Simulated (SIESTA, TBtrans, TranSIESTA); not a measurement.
# Transport through Sb chain with a C atom bridging one bond, part 2 of 4

Wanted: T(E) and the current-voltage curve of Sb chain with a C atom bridging one bond. The current runs along the third cell vector; the first and last atoms are layers of the leads.

SIESTA 5.4.2, TranSIESTA 5.4.2 and TBtrans 5.4.2; PBEsol, numerical atomic orbitals (SZP), PseudoDojo norm-conserving files converted to PSML; Green functions with half-infinite leads (the session's first sound run).

So far. Step 2 (The electrode): SIESTA lists orbital radii in bohr. The longest on the lead's atoms, 6.78 bohr, is 3.59 Å, so two such orbitals overlap up to 7.17 Å; the nearest atoms of layers two apart are 11.00 Å apart. The projectors of the pseudopotentials let the Hamiltonian reach a little farther than the overlap. Step 3 (The junction at zero bias, case first run): The open region is not held to a fixed charge; it ends 0.0023 electron under neutrality, which is small.

### 4. T(E) at 0 V, case first run

This step: PBEsol, numerical atomic orbitals (SZP), PseudoDojo norm-conserving files converted to PSML; open system by non-equilibrium Green functions (TBtrans 5.4.2).

T(E) comes from the Green function of the saved Hamiltonian with both leads attached, energy by energy.

Input file TBT.fdf:

```
TS.Voltage 0 eV
%block TBT.k
  1 0 0 0.0
  0 1 0 0.0
  0 0 1 0.0
%endblock TBT.k
%block TBT.Contour.line
  from -2.0125 eV to 2.0125 eV
  delta 0.025 eV
  method mid-rule
%endblock TBT.Contour.line
TBT.T.Bulk true
TBT.DOS.Gf true
TBT.T.Eig 3
TBT.Elecs.Eta 0.0001 eV
TBT.DOS.A true
TBT.Current.Orb true
%include DEV.fdf
```

On the command line:

```console
OMP_NUM_THREADS=1 mpirun -n 2 tbtrans TBT.fdf > main.tbt0.out
```

What it wrote:

```text
[set-up: chosen lines alone; mixer, timer, moment and ruler lines and repeats of a warning are left out throughout]
                           *  WELCOME TO TBtrans  *
reinit: Reading from file TBT.fdf
reinit: System Label: DEV
tbt: Number of transport k-points = 1
tbt: Electronic temperature (reference)             =  300.0000 K
tbt: No applied bias
tbt:           >> Electrodes <<
tbt: >> Left
tbt:   Chemical shift                               =    0.000000 eV
tbt:   Electronic temperature                       =  300.000000 K
tbt:   Electrode self-energy imaginary Eta          =  0.1000E-03 eV
tbt: >> Right
tbt:   Chemical shift                               =    0.000000 eV
tbt:   Electronic temperature                       =  300.000000 K
tbt:   Electrode self-energy imaginary Eta          =  0.1000E-03 eV
ts:              >> TBtrans contour <<
 Left principal cell is perfect!
 Right principal cell is perfect!
Region (5): [A]-device
  [ 4 -- 8 ]
  [ 1 -- 3 ]
  [ 4 -- 5 ]
  [ 9 -- 11 ]
  [ 7 -- 8 ]
Region (3): [TRI] device region
tbt: [memory] sum of electrode and sparse: 488.207 kB
tbt: Estimated file size of DEV.TBT.nc: 2.335 MB
[...]
Currents (ensure entire Fermi function window):
Left -> Right, V [V] / I [A]:  0.00000     V /  0.00000     A
Left -> Right, V [V] / P [W]:  0.00000     V /  0.00000     W
```

The job ended after 1.6 s (2 MPI ranks of Arm Neoverse V2, shared host; peak memory 0.18 GiB).

This step gave:

```
transmission at the Fermi level : 1.777
open channels of the lead       : 2.999
conductance                     : 1.777 G₀
thermopower                     : 1.642 μV/K
```

One spin. Transmission against energy, zero at the Fermi level:

| energy (eV) | transmission |
| --- | --- |
| -2.000 | 0.212 |
| -1.800 | 0.368 |
| -1.600 | 0.691 |
| -1.400 | 1.21 |
| -1.200 | 1.52 |
| -1.000 | 1.73 |
| -0.800 | 1.85 |
| -0.600 | 1.91 |
| -0.525 | 1.91 |
| -0.400 | 1.91 |
| -0.200 | 1.86 |
| 0.000 | 1.78 |
| 0.200 | 1.71 |
| 0.400 | 1.70 |
| 0.600 | 1.73 |
| 0.800 | 1.77 |
| 1.000 | 1.83 |
| 1.200 | 1.87 |
| 1.400 | 1.91 |
| 1.575 | 1.93 |
| 1.600 | 1.93 |
| 1.800 | 1.85 |
| 2.000 | 0.993 |

Mulliken DOS an atom, one spin over height of the atomic layer and energy from the Fermi level.

Ten even steps from '_' (0.080 states/eV) to '@' (0.861 states/eV), each cell a mean:
```
--::__::--
++::..::++
++::..::++
++::..::++
++::..::++
++--..--++
==--::--==
==--::--==
==------==
==========
==========
==========
++------++
**------**
##--::--##
%%--..--%%
@@--..--@@
@@--__--@@
@@::__::@@
++..__..++
__________
__________
```
Columns: height of the atomic layer (Å) from 9.62 to 18.1 (not evenly spaced); rows upwards: energy from the Fermi level (eV) from -2 to 2.

One spin. The open channels of the lead by energy, zero at the Fermi level:

energy (eV), open channels of the lead and a bar from the least value:
```
   -2.000       1.00 
   -1.900       1.00 
   -1.800       1.00 
   -1.700       1.00 
   -1.600       2.99 ##############################
   -1.500       3.00 ##############################
   -1.400       3.00 ##############################
   -1.300       3.00 ##############################
   -1.200       3.00 ##############################
   -1.100       3.00 ##############################
   -1.000       3.00 ##############################
   -0.900       3.00 ##############################
   -0.800       3.00 ##############################
   -0.700       3.00 ##############################
   -0.600       3.00 ##############################
   -0.500       3.00 ##############################
   -0.400       3.00 ##############################
   -0.300       3.00 ##############################
   -0.200       3.00 ##############################
   -0.100       3.00 ##############################
    0.000       3.00 ##############################
    0.100       3.00 ##############################
    0.200       3.00 ##############################
    0.300       3.00 ##############################
    0.400       3.00 ##############################
    0.500       3.00 ##############################
    0.600       3.00 ##############################
    0.700       3.00 ##############################
    0.800       3.00 ##############################
    0.900       3.00 ##############################
    1.000       3.00 ##############################
    1.100       3.00 ##############################
    1.200       3.00 ##############################
    1.300       3.00 ##############################
    1.400       3.00 ##############################
    1.500       3.00 ##############################
    1.600       3.00 ##############################
    1.700       3.00 ##############################
    1.800       3.00 ##############################
    1.900       3.00 ##############################
    2.000       1.00
```

One spin; device region. The density of states, device by energy, zero at the Fermi level; read off at these points:

energy (eV), density of states, device (states/eV) and a bar from the least value:
```
    -2.00       0.56 ##
    -1.90       0.56 #
    -1.80       0.56 #
    -1.70       0.56 ##
    -1.60       1.10 #########
    -1.50       2.02 #######################
    -1.40       2.33 ###########################
    -1.30       2.47 #############################
    -1.20       2.52 ##############################
    -1.15       2.53 ##############################
    -1.10       2.52 ##############################
    -1.00       2.50 ##############################
    -0.90       2.46 #############################
    -0.80       2.41 ############################
    -0.70       2.35 ###########################
    -0.60       2.30 ###########################
    -0.50       2.25 ##########################
    -0.40       2.20 #########################
    -0.30       2.16 #########################
    -0.20       2.12 ########################
    -0.10       2.09 ########################
     0.00       2.06 #######################
     0.10       2.04 #######################
     0.20       2.02 #######################
     0.30       2.00 ######################
     0.40       1.97 ######################
     0.50       1.95 ######################
     0.60       1.92 #####################
     0.70       1.89 #####################
     0.80       1.86 ####################
     0.90       1.84 ####################
     1.00       1.82 ####################
     1.10       1.80 ###################
     1.20       1.79 ###################
     1.30       1.78 ###################
     1.40       1.78 ###################
     1.50       1.78 ###################
     1.60       1.78 ###################
     1.70       1.77 ###################
     1.80       1.74 ###################
     1.90       1.61 #################
     2.00       0.46
```

Eigenchannel transmission against energy, zero at the Fermi level:

| energy (eV) | channel 1 | channel 2 | channel 3 |
| --- | --- | --- | --- |
| -2.000 | 0.212 | 8.9e-11 | 2.8e-11 |
| -1.900 | 0.285 | 1.8e-10 | 7.6e-11 |
| -1.800 | 0.368 | 5.2e-10 | 2.9e-10 |
| -1.700 | 0.465 | 2.7e-9 | 2.3e-9 |
| -1.600 | 0.665 | 0.0179 | 0.00755 |
| -1.500 | 0.741 | 0.189 | 0.0655 |
| -1.400 | 0.768 | 0.333 | 0.110 |
| -1.300 | 0.782 | 0.453 | 0.148 |
| -1.200 | 0.788 | 0.553 | 0.182 |
| -1.100 | 0.787 | 0.635 | 0.214 |
| -1.000 | 0.781 | 0.700 | 0.244 |
| -0.900 | 0.770 | 0.753 | 0.273 |
| -0.800 | 0.794 | 0.752 | 0.301 |
| -0.700 | 0.827 | 0.727 | 0.330 |
| -0.600 | 0.853 | 0.694 | 0.358 |
| -0.500 | 0.873 | 0.653 | 0.388 |
| -0.400 | 0.890 | 0.599 | 0.418 |
| -0.300 | 0.903 | 0.535 | 0.450 |
| -0.200 | 0.914 | 0.484 | 0.460 |
| -0.100 | 0.923 | 0.518 | 0.378 |
| 0.000 | 0.930 | 0.554 | 0.293 |
| 0.100 | 0.936 | 0.591 | 0.212 |
| 0.200 | 0.942 | 0.627 | 0.142 |
| 0.300 | 0.947 | 0.662 | 0.0876 |
| 0.400 | 0.951 | 0.696 | 0.0485 |
| 0.500 | 0.956 | 0.727 | 0.0233 |
| 0.600 | 0.960 | 0.756 | 0.00888 |
| 0.700 | 0.965 | 0.782 | 0.00204 |
| 0.800 | 0.970 | 0.805 | 2.1e-5 |
| 0.900 | 0.975 | 0.825 | 8.1e-4 |
| 1.000 | 0.980 | 0.843 | 0.00301 |
| 1.100 | 0.986 | 0.860 | 0.00571 |
| 1.200 | 0.991 | 0.875 | 0.00833 |
| 1.300 | 0.996 | 0.888 | 0.0105 |
| 1.400 | 0.999 | 0.901 | 0.0120 |
| 1.500 | 0.999 | 0.914 | 0.0128 |
| 1.600 | 0.991 | 0.926 | 0.0126 |
| 1.700 | 0.965 | 0.938 | 0.0114 |
| 1.800 | 0.951 | 0.895 | 0.00913 |
| 1.900 | 0.966 | 0.695 | 0.00547 |
| 2.000 | 0.993 | 1.1e-5 | 5.5e-8 |

The conductance is 1.78 G0. The largest eigenchannels at the Fermi level pass 0.93, 0.55 and 0.29. By hand: With G0 = 2e²/h = 77.48 µS, G = 1.78 × 77.48 µS = 138 µS, a resistance of 7.26 kΩ. Mott's formula S = −(π²k²T/3e) d ln T/dE has the factor 7.33 µV/K × eV at 300 K; T(−0.05 eV) = 1.798 and T(+0.05 eV) = 1.757 give a slope of -0.228 per eV and S ≈ 1.67 µV/K, against 1.64 from the full integral. The shot noise follows from the channels: F = ΣT(1 − T)/ΣT = 0.519 / 1.78 = 0.29.

### 5. The open system under bias, bias 0.1 V

This step: PBEsol, numerical atomic orbitals (SZP), PseudoDojo norm-conserving files converted to PSML; open system by non-equilibrium Green functions (TranSIESTA 5.4.2).

The lower lead's level is set to +0.05 eV and the upper one's to -0.05 eV. The run starts from the density of the voltage before, since a large jump in bias often fails to converge.

Input file DEV.fdf:

```
SystemLabel DEV
NumberOfAtoms 11
NumberOfSpecies 2
%block ChemicalSpeciesLabel
  1 51 Sb
  2 6 C
%endblock ChemicalSpeciesLabel
LatticeConstant 1.0 Ang
%block LatticeVectors
  9.000000 0.000000 0.000000
  0.000000 9.000000 0.000000
  0.000000 0.000000 27.700000
%endblock LatticeVectors
AtomicCoordinatesFormat Ang
%block AtomicCoordinatesAndAtomicSpecies
  4.500000 4.500000 1.375000 1
  4.500000 4.500000 4.125000 1
  4.500000 4.500000 6.875000 1
  4.500000 4.500000 9.625000 1
  4.500000 4.500000 12.375000 1
  5.805862 4.500000 13.850000 2
  4.500000 4.500000 15.325000 1
  4.500000 4.500000 18.075000 1
  4.500000 4.500000 20.825000 1
  4.500000 4.500000 23.575000 1
  4.500000 4.500000 26.325000 1
%endblock AtomicCoordinatesAndAtomicSpecies
XC.Functional GGA
XC.Authors PBEsol
PAO.BasisSize SZP
PAO.EnergyShift 0.01 Ry
PAO.SplitNorm 0.15
Mesh.Cutoff 250 Ry
ElectronicTemperature 300 K
Spin non-polarized
MaxSCFIterations 120
SCF.MustConverge true
SCF.DM.Tolerance 0.002
SCF.H.Tolerance 0.03 eV
TS.SCF.DM.Tolerance 0.0001
TS.SCF.H.Tolerance 3.675e-04 Ry
SCF.Mixer.Method Pulay
SCF.Mixer.Weight 0.1
SCF.Mixer.History 4
WriteMullikenPop 1
%block kgrid.MonkhorstPack
  1 0 0 0.0
  0 1 0 0.0
  0 0 6 0.0
%endblock kgrid.MonkhorstPack
%block TS.Elecs
  Left
  Right
%endblock TS.Elecs
%block TS.Elec.Left
  HS ELEC.TSHS
  DM-init bulk
  chemical-potential Left
  semi-inf-direction -A3
  electrode-position 1
  bulk true
  Eta 0.0001 eV
  Out-of-core true
  tbt.Out-of-core false
%endblock TS.Elec.Left
%block TS.Elec.Right
  HS ELEC.TSHS
  DM-init bulk
  chemical-potential Right
  semi-inf-direction +A3
  electrode-position end -1
  bulk true
  Eta 0.0001 eV
  Out-of-core true
  tbt.Out-of-core false
%endblock TS.Elec.Right
%block TS.ChemPots
  Left
  Right
%endblock TS.ChemPots
%block TS.ChemPot.Left
  mu V/2
  contour.eq
    begin
      C-Left
      T-Left
    end
%endblock TS.ChemPot.Left
%block TS.Contour.C-Left
  part circle
  from -50.0 eV + V/2 to -10 kT + V/2
  points 25
  method g-legendre
%endblock TS.Contour.C-Left
%block TS.Contour.T-Left
  part tail
  from prev to inf
  points 10
  method g-fermi
%endblock TS.Contour.T-Left
%block TS.ChemPot.Right
  mu -V/2
  contour.eq
    begin
      C-Right
      T-Right
    end
%endblock TS.ChemPot.Right
%block TS.Contour.C-Right
  part circle
  from -50.0 eV - V/2 to -10 kT - V/2
  points 25
  method g-legendre
%endblock TS.Contour.C-Right
%block TS.Contour.T-Right
  part tail
  from prev to inf
  points 10
  method g-fermi
%endblock TS.Contour.T-Right
TS.Elecs.Neglect.Principal true
TS.Contours.Eq.Pole 2.5 eV
%block TS.Contours.nEq
  neq
%endblock TS.Contours.nEq
%block TS.Contour.nEq.neq
  part line
  from -|V|/2 - 5 kT to |V|/2 + 5 kT
  delta 0.02 eV
  method mid-rule
%endblock TS.Contour.nEq.neq
SaveElectrostaticPotential true
DM.UseSaveDM true
SolutionMethod transiesta
TS.Voltage 0.1 eV
TS.SCF.dQ.Converge false
TS.Contours.nEq.Eta 0.005 eV
```

On the command line:

```console
OMP_NUM_THREADS=1 mpirun -n 2 siesta DEV.fdf > main.scf0.1.out
```

What it wrote:

```text
[set-up: chosen lines alone; mixer, timer, moment and ruler lines and repeats of a warning are left out throughout]
                           *  WELCOME TO SIESTA  *
reinit: Reading from file DEV.fdf
reinit: System Label: DEV
Semicore shell(s) with 10 electrons included in the valence for Sb
# WARNING: This information might be incomplete!
siesta: System type = chain
initatomlists: Number of atoms, orbitals, and projectors:     11   149   188
redata: Spin configuration                          = none
redata: Mesh Cutoff                                 =   250.0000 Ry
redata: Max. number of SCF Iter                     =      120
Total number of electrons:   154.000000
siesta: k-grid: Number of k-points = 4
ts: Voltage                                         =    0.1000 Volts
ts: Electronic temperature                          =  300.000000 K
ts: Solution method                                 =    BTD
ts:           >> Electrodes <<
ts: >> Left
ts:   Semi-infinite direction for electrode         = negative wrt. E3
ts:   Chemical shift                                =    0.050000 eV
ts:   Electronic temperature                        =  300.000000 K
ts:   Bulk H, S in electrode region                 =    T
ts: >> Right
ts:   Semi-infinite direction for electrode         = positive wrt. E3
ts:   Chemical shift                                =   -0.050000 eV
ts:   Electronic temperature                        =  300.000000 K
ts:   Bulk H, S in electrode region                 =    T
ts:            >> Residual contour <<
ts:    Number of poles                              =   16
ts:    Number of poles                              =   16
ts:          >> Equilibrium contour <<
ts:         >> non-Equilibrium contour <<
 Left principal cell is perfect!
 Right principal cell is perfect!
Attempting to read DM, EDM from TSDE file... Succeeded...
                     *  WELCOME TO TRANSIESTA  *
InitMesh: MESH = 90 x 90 x 270 = 2187000
InitMesh: Mesh cutoff (required, used) =   250.000   262.585 Ry
[...]
transiesta: Charge distribution, target =    154.00000
Total charge                  [Q]  :    153.99728
Device                        [D]  :     63.12869
Left                          [E1] :    44.13194
Left                 / device [C1] :     0.86832
Right                         [E2] :    44.13194
Right                / device [C2] :     0.86832
Other                         [O]  :      0.86806
Excess charge                [dQ]  : -2.72102E-03
ts-q:         D        E1        C1        E2        C2         dQ
ts-q:    63.134    44.132     0.873    44.132     0.864  0.278E-02
[...]
iscf     Eharris(eV)        E_KS(eV)     FreeEng(eV)     dDmax    Ef(eV) dHmax(eV)
ts-scf:    1   -30381.191837   -30381.177247   -30381.177247  0.013783 -4.561905  0.184023
ts-q:    63.120    44.132     0.869    44.132     0.867 -0.123E-01
ts-scf:    2   -30381.030397   -30381.106590   -30381.106590  0.007631 -4.561905  0.145014
ts-q:    63.136    44.132     0.870    44.132     0.867  0.502E-02
ts-scf:    3   -30381.276389   -30381.191481   -30381.191481  0.003437 -4.561905  0.073387
ts-q:    63.129    44.132     0.870    44.132     0.867 -0.279E-02
ts-scf:    4   -30381.114720   -30381.153501   -30381.153501  0.001459 -4.561905  0.020430
ts-q:    63.129    44.132     0.869    44.132     0.867 -0.256E-02
ts-scf:    5   -30381.156589   -30381.155041   -30381.155041  0.001392 -4.561905  0.007540
ts-q:    63.129    44.132     0.869    44.132     0.868 -0.257E-02
ts-scf:    6   -30381.155175   -30381.155106   -30381.155106  0.000199 -4.561905  0.004781
ts-q:    63.129    44.132     0.869    44.132     0.868 -0.254E-02
ts-scf:    7   -30381.155649   -30381.155374   -30381.155374  0.000319 -4.561905  0.001136
ts-q:    63.129    44.132     0.869    44.132     0.868 -0.261E-02
ts-scf:    8   -30381.154738   -30381.155059   -30381.155059  0.000045 -4.561905  0.001076
SCF Convergence by DM+H criterion
max |DM_out - DM_in|         :     0.0000445572
max |H_out - H_in|      (eV) :     0.0010761799
     Q(TS) - Q(dev)          :    -0.0026076482
SCF cycle converged after 8 iterations
[...]
siesta: E_KS(eV) =           -24832.3688
[...]
Max    3.110966    constrained
[...]
Max    3.110966    constrained
[...]
transiesta: Charge distribution, target =    154.00000
Total charge                  [Q]  :    153.99739
Device                        [D]  :     63.12893
Left                          [E1] :    44.13194
Left                 / device [C1] :     0.86855
Right                         [E2] :    44.13194
Right                / device [C2] :     0.86797
Other                         [O]  :      0.86806
Excess charge                [dQ]  : -2.60765E-03
[...]
siesta: Final energy (eV):
siesta:  Band Struct. =   -3824.427688
siesta:       Kinetic =   14563.261205
siesta:       Hartree =   16352.597440
siesta:         Edftu =       0.000000
siesta:       Eso     =       0.000000
siesta:    Ext. field =       0.000000
siesta:         Exch. =   -5784.270949
siesta:         Corr. =    -380.592091
siesta:     Bulk bias =       0.000000
siesta:   Exch.-corr. =   -6164.863040
siesta:  Ion-electron =  -47288.798151
siesta:       Ion-ion =   -2294.566235
siesta:       Ekinion =       0.000000
siesta: D3 dispersion =       0.000000
siesta:         Total =  -24832.368779
ts:         E-dN  =      -0.005040
ts:     Band Stru =   -1573.723059
ts:       Kinetic =    5893.670194
ts:      Ion-elec =  -44167.993418
ts:         Total =  -30381.155059
siesta:         Fermi =      -4.561905
siesta: Atomic forces (eV/Ang):
siesta:      1   -0.000125    0.000000   -0.032781
siesta:      2   -0.008013    0.000000   -0.009408
siesta:      3    0.090558   -0.000000   -0.007204
siesta:      4   -0.009590    0.000000   -0.356334
siesta:      5   -1.679837    0.000000   -3.040415
siesta:      6    3.110966    0.000000    0.081116
siesta:      7   -1.570678    0.000000    2.958227
siesta:      8   -0.020352    0.000000    0.281943
siesta:      9    0.091877    0.000000    0.134333
siesta:     10   -0.008116    0.000000    0.015413
siesta:     11   -0.000113    0.000000   -0.038371
siesta: ----------------------------------------
siesta:    Tot   -0.003422    0.000000   -0.013480
[...]
WARNING: BASIS_ENTHALPY and BASIS_HARRIS_ENTHALPY files are deprecated. They will be removed in future releases.
[...]
Mulliken Atomic Populations:
Atom #   charge [q] valence [e]  Species
     1    -0.000000   15.000000  Sb
     2     0.000215   14.999785  Sb
     3    -0.000460   15.000460  Sb
     4    -0.019467   15.019467  Sb
     5     0.357916   14.642084  Sb
     6    -0.678519    4.678519  C
     7     0.362573   14.637427  Sb
     8    -0.019691   15.019691  Sb
     9    -0.000182   15.000182  Sb
    10     0.000223   14.999777  Sb
    11    -0.000000   15.000000  Sb
--------------------
 Total     0.002608
[...]
dhscf: Vacuum level (max, mean) =    0.136604    0.017074 eV
[...]
Job completed
Job completed
```

It took 12 s on 2 MPI ranks; peak memory 0.65 GiB.

This step gave:

```yaml
excess_charge_of_the_open_region: -0.00261 e
```

Electrostatic, mean over the points within 1.5 Å of the atoms' projections. Potential energy less that at 0 V, bias 0.1 V against z:

| z (Å) | potential energy less that at 0 V, bias 0.1 V (eV) |
| --- | --- |
| 0 | 0.0500 |
| 1 | 0.0476 |
| 2 | 0.0451 |
| 3 | 0.0427 |
| 4 | 0.0405 |
| 5 | 0.0386 |
| 6 | 0.0379 |
| 7 | 0.0396 |
| 8 | 0.0384 |
| 9 | 0.0237 |
| 10 | 0.0167 |
| 11 | 0.0199 |
| 12 | 0.0161 |
| 13 | 0.00568 |
| 14 | -0.00254 |
| 15 | -0.0128 |
| 16 | -0.0221 |
| 17 | -0.0234 |
| 18 | -0.0186 |
| 19 | -0.0311 |
| 20 | -0.0422 |
| 21 | -0.0406 |
| 22 | -0.0392 |
| 23 | -0.0401 |
| 24 | -0.0418 |
| 25 | -0.0439 |
| 26 | -0.0462 |
| 27 | -0.0487 |

The open region is not held to a fixed charge; it ends 0.0026 electron under neutrality, which is small. Over a third of the bias falls in the electrode layers or within 2 Å of them; a longer scattering region was not tried.

(Part 2 of 4 ends here.)

[Logs are printed without paths, hosts, clocks, repeated set-up lines and the standing remarks that a program may print on its own settings, such as how far it seeks lower states.]

[Hosts, paths, dates, database ids (printed as entryN), source tags and the programs' standing remarks are cut or masked in the printed files.]

[The hand estimate by Mott's formula is printed only where it lies within 25 % of the full integral.]
